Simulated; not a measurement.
## NaVSe3 (model cell, started as cubic perovskite with V in the octahedra), mode at Γ of 143.7i cm⁻¹, pattern of space group no. 99: energy from the parent against largest atomic shift, fitted and tested on a withheld row

System: NaVSe3 (model cell, started as cubic perovskite with V in the octahedra), mode at Γ of 143.7i cm⁻¹, pattern of space group no. 99, 1 Na, 1 V and 3 Se in the cell. Cell as run: a = 4.899, b = 4.899, c = 4.899 Å, angles 90.0, 90.0, 90.0°, 5 atoms. From the study “NaVSe3 (model cell, started as cubic perovskite with V in the octahedra): a soft mode frozen in”.

Method: DFT PBE, scalar-relativistic, plane waves, PAW. Settings shared by all rows: cutoff 420 eV, 6×6×6 k-mesh, Methfessel-Paxton occupations, smearing width 0.15 eV. Each path keeps the symmetry of its pattern, so a lower phase may lie along a pattern not tried. The phonon runs are without spin polarisation, although V often carries a moment. The volume moved by more than a tenth on the k mesh of the start, so the energy gain is rough. A phonon run warned that its eigensolver left some bands unconverged in a pass. The starting cell was built on a prototype and not taken from a measurement, so the phase need not exist.

Computed values, one withheld:

| largest atomic shift (Å) | energy from the parent (meV/atom) |
| --- | --- |
| 0 | 0.00 |
| 0.04 | -0.80 |
| 0.08 | -3.30 |
| 0.14 | -10.58 |
| 0.22 | -25.52 |
| 0.32 | -31.14 |
| 0.45 | ? |

Q: What energy from the parent should the row at largest atomic shift = 0.45 Å hold? Fit a suitable law to the other rows.

**Law.** Measured from the parent, where it is zero, the energy is expanded in even powers of the amplitude, as for a mode whose two signs are alike. In symbols, E = c2 u² + c4 u⁴ + c6 u⁶, with energy from the parent in meV/atom.

**Fit.** Least squares on 5 rows gives c2 = -504.228, c4 = -2657.11 and c6 = 45034.1.

```csv
largest atomic shift (Å),computed,fit,computed − fit
0.04,-0.80,-0.813,0.013
0.08,-3.30,-3.324,0.024
0.14,-10.58,-10.565,-0.015
0.22,-25.52,-25.523,0.003
0.32,-31.14,-31.140,0.000
```

The quadratic term is negative, so the parent is unstable along this mode; the fit's minimum lies at u = 0.29 Å, 34.4 meV/atom down.

**Prediction.** At largest atomic shift = 0.45 Å the law predicts 162.888 meV/atom. The computed value is 9.89 meV/atom, 152.998 below the prediction (93.9 % of it). The row lies beyond the fitted rows, so this is an extrapolation. The miss is 11000 times the rms residual of the fit, 0.014.

So the prediction fails: the law follows the fitted rows but not this one.

Measured cost of this study's runs, whether or not they are used above (PBE, NaVSe3, cutoff 420 eV), all on 8 threads of Arm Neoverse N1, shared host:

| run | atoms | k-mesh | q-mesh | runs | wall time |
| --- | --- | --- | --- | --- | --- |
| SCF | 5 | 4×4×4 | – | 1 | 2.9 s |
| cell relaxation | 5 | 6×6×6 | – | 2 | 11 to 15 s each |
| DFPT phonons | 5 | 6×6×6 | 2×2×2 | 1 | 6.6 min |
| SCF | 10 | 6×6×6 | – | 14 | 5 to 16 s each |
| cell relaxation | 10 | 6×6×6 | – | 4 | 51 s to 2.3 min each |
| DFPT phonons | 10 | 6×6×6 | – | 3 | 19 to 30 min each |
| SCF | 5 | 6×6×6 | – | 8 | 1.8 to 12 s each |

[Logs are printed without paths, hosts, clocks, repeated set-up lines and the standing remarks that a program may print on its own settings, such as how far it seeks lower states.]

[Hosts, paths, dates, database ids (printed as entryN), source tags and the programs' standing remarks are cut or masked in the printed files.]
